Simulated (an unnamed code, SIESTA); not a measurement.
# Time per self-consistency step and memory for a 268-atom lead borate packing, from two smaller cells

A random packing of 35PbO–65B₂O₃ needs a large cell if its disorder is to be sampled well, and the cost must be known before the job is queued. Here two timed cells are used to predict the step time and memory of a third, and the size at which cubic work takes over. The larger cells repeat the packing of the smallest with slight displacements, so they test the cost and not the sampling. The first attempt at the time contains an error, which is found and corrected further on.

## Where the time goes

With $n$ local basis functions, each self-consistency step builds and solves

$$H C = S C\,\varepsilon ,$$

where $H$ and $S$ are the Hamiltonian and overlap matrices, $C$ holds the orbital coefficients and $\varepsilon$ the energies. At fixed composition $n$ is proportional to the number of atoms $N$. Each function overlaps only with those in its neighbourhood, so the matrix elements and the grid work grow as $N$. Dense diagonalisation takes a number of operations proportional to $n^3$. Leaving out any quadratic work and treating set-up as part of these two terms gives

$$t=aN+cN^3,\qquad \frac{d\ln t}{d\ln N}=\frac{aN+3cN^3}{aN+cN^3}.$$

The local exponent rises from one to three and passes two where the terms are equal, at $N_\times=\sqrt{a/c}$. A single power law $t\propto N^p$ replaces this changing slope by a constant one.

| quantity | symbol | value | unit | origin |
| --- | --- | --- | --- | --- |
| method | $\text{method}$ | SIESTA, double zeta with polarisation | – | setting of the run |
| hardware of all runs | $\text{host}$ | Arm Neoverse V2, 4 processes, 4 threads in all, host possibly shared | – | computed [1] |
| self-consistency steps, cells 1 to 3 | $N_{it}$ | 39; 96; 139 | – | computed [1] |
| atoms in cell 1 | $N_1$ | 67 | – | from the cell |
| wall time per step (whole run over steps), cell 1 | $t_1$ | 2.32 | s | computed [1] |
| peak memory, cell 1 | $M_1$ | 1.55 | GiB | computed [1] |
| basis functions, cell 1 | $n_1$ | 901 | – | computed [1] |
| atoms in cell 2 | $N_2$ | 134 | – | from the cell |
| wall time per step (whole run over steps), cell 2 | $t_2$ | 5.00 | s | computed [1] |
| peak memory, cell 2 | $M_2$ | 2.43 | GiB | computed [1] |
| basis functions, cell 2 | $n_2$ | 1802 | – | computed [1] |
| atoms in cell 3 | $N_3$ | 268 | – | from the cell |

[1] Computed: SIESTA 5.4.2, Kohn-Sham DFT, PBE, PseudoDojo 0.4.1 norm-conserving pseudopotentials (converted to PSML), numerical atomic orbitals (DZP), diagonalisation.

## First attempt

The exponent between the two timed cells is

$$p=\frac{\ln(t_2/t_1)}{\ln(N_2/N_1)}=\frac{\ln(5.00/2.32)}{\ln(134/67)}=1.11 .$$

This belongs to small cells. The third cell is larger, and diagonalisation is cubic, so the exponent three is taken for the next doubling:

$$t_3=5.00\ \text{s}\times\left(\frac{268}{134}\right)^3=40.0\ \text{s}.$$

The same law can be tested on the doubling already timed. It demands an eightfold rise from cell 1 to cell 2, but the timings give $5.00/2.32=2.155$. Something is wrong.

The fault is to have treated the whole step time as diagonalisation. Only the term $cN^3$ grows eightfold on doubling; the linear term, which dominates between the first two cells, merely doubles. The exponent three is the limit for very large cells, and one more doubling does not reach it.

## The corrected times

Keeping the exponent that the timings show,

$$t_3^{(p)}=5.00\ \text{s}\times\left(\frac{268}{134}\right)^{1.11}=10.8\ \text{s}.$$

This allows no steepening. The two-term law does. Since $t/N=a+cN^2$, the two timings fix both coefficients:

$$c=\frac{5.00/134-2.32/67}{134^2-67^2}\ \text{s}=1.99\times10^{-7}\ \text{s},$$

$$a=\frac{2.32}{67}\ \text{s}-1.99\times10^{-7}\ \text{s}\times67^2=0.0337\ \text{s}.$$

For the third cell,

$$t_3^{(2)}=0.0337\ \text{s}\times268+1.99\times10^{-7}\ \text{s}\times268^3=12.9\ \text{s},$$

and the terms are equal at

$$N_\times=\sqrt{\frac{0.0337}{1.99\times10^{-7}}}\approx410\ \text{atoms},$$

rounded to the nearest ten.

## Memory

Sparse matrices and grids grow linearly, dense matrices quadratically. Adding a constant to either law gives two estimates:

$$M_3^{(1)}=2.43+(2.43-1.55)\,\frac{268-134}{134-67}=4.2\ \text{GiB},$$

$$M_3^{(2)}=2.43+(2.43-1.55)\,\frac{268^2-134^2}{134^2-67^2}=6.0\ \text{GiB}.$$

The size of a dense matrix helps to choose between them. The basis grows to

$$n_3=1802+(1802-901)\,\frac{268-134}{134-67}=3604,$$

and one real matrix, at 8 bytes per element, takes

$$M_\text{dense}=\frac{8\times3604^2}{2^{20}}=99.1\ \text{MiB},$$

or about 0.1 GiB. In cells 1 and 2 the same matrix is 1/16 and 1/4 as large, so it adds only about 0.02 GiB between them. Nearly fifty such matrices would be needed to make the observed growth of 0.88 GiB purely quadratic. The linear estimate is therefore the more credible one.

| quantity | this estimate | held against | unit | estimate less reference |
| --- | --- | --- | --- | --- |
| basis functions, against the program's count | 3604 | 3604 (a) | – | 0 (+0.0 %) |
| time per step, power law, against the measured time of cell 3 | 10.8 | 15.7 (a) | s | −4.90 (−31 %) |
| time per step, two terms | 12.9 | 15.7 (a) | s | −2.80 (−17.8 %) |
| peak memory, quadratic | 6.0 | 4.6 (a) | GiB | +1.40 (+30 %) |
| peak memory, linear | 4.2 | 4.6 (a) | GiB | −0.40 (−8.7 %) |

(a) Full calculation, as in [1].

## What the third cell shows

The references are the program's own count, time and peak memory for the 268-atom run, with the same method and hardware. The exact match in basis functions confirms only that the composition is unchanged.

Times on this possibly shared host can scatter by up to tens of per cent. The two-term estimate, 17.8 % low, agrees with the measured time within that scatter. The power law, 31 % low, lies at its edge, on the side expected of a law that cannot steepen.

The extrapolation also magnifies scatter in the two inputs. For successive doublings, eliminating $a$ and $c$ gives

$$t_3=10t_2-16t_1,\qquad cN_1^3=\frac{t_2-2t_1}{6}.$$

One per cent more in $t_2$ raises the prediction by about 4 %; one per cent more in $t_1$ lowers it by about 3 %. If $t_2$ were some 7 % smaller, the cubic term would vanish and the crossover would move to infinity. The value of 410 atoms is thus an indication, not a boundary. Set-up and forces, spread over only 39 steps in cell 1 against 96 in cell 2, probably inflate $t_1$ more and so push the crossover too high. The longer time measured for cell 3 points the same way.

The linear memory estimate is 8.7 % low. Continuing a quadratic term as a straight line misses 3/8 of each dense matrix, or about 0.04 GiB. It would take about ten matrices to close the gap of 0.4 GiB. A diagonaliser usually holds several, so they can account for part of the miss; the origin of the rest remains open.

## Use in planning a run

The step time sets the wall-time limit of a job, once multiplied by the expected number of steps. A factor of two above the two-term estimate is a sensible allowance for the step time and covers the miss found here. The number of steps needs its own margin, since it rose from 39 to 139 across the three cells.

Memory bears less error on the low side, because a job that exceeds its allocation may be stopped. Reserving the quadratic estimate of 6.0 GiB would have been safe here, while the linear one would have fallen short. For cells well beyond the crossover, the doubt in $c$ passes almost fully into the time, and a further timing near that size is needed before a long run is booked.
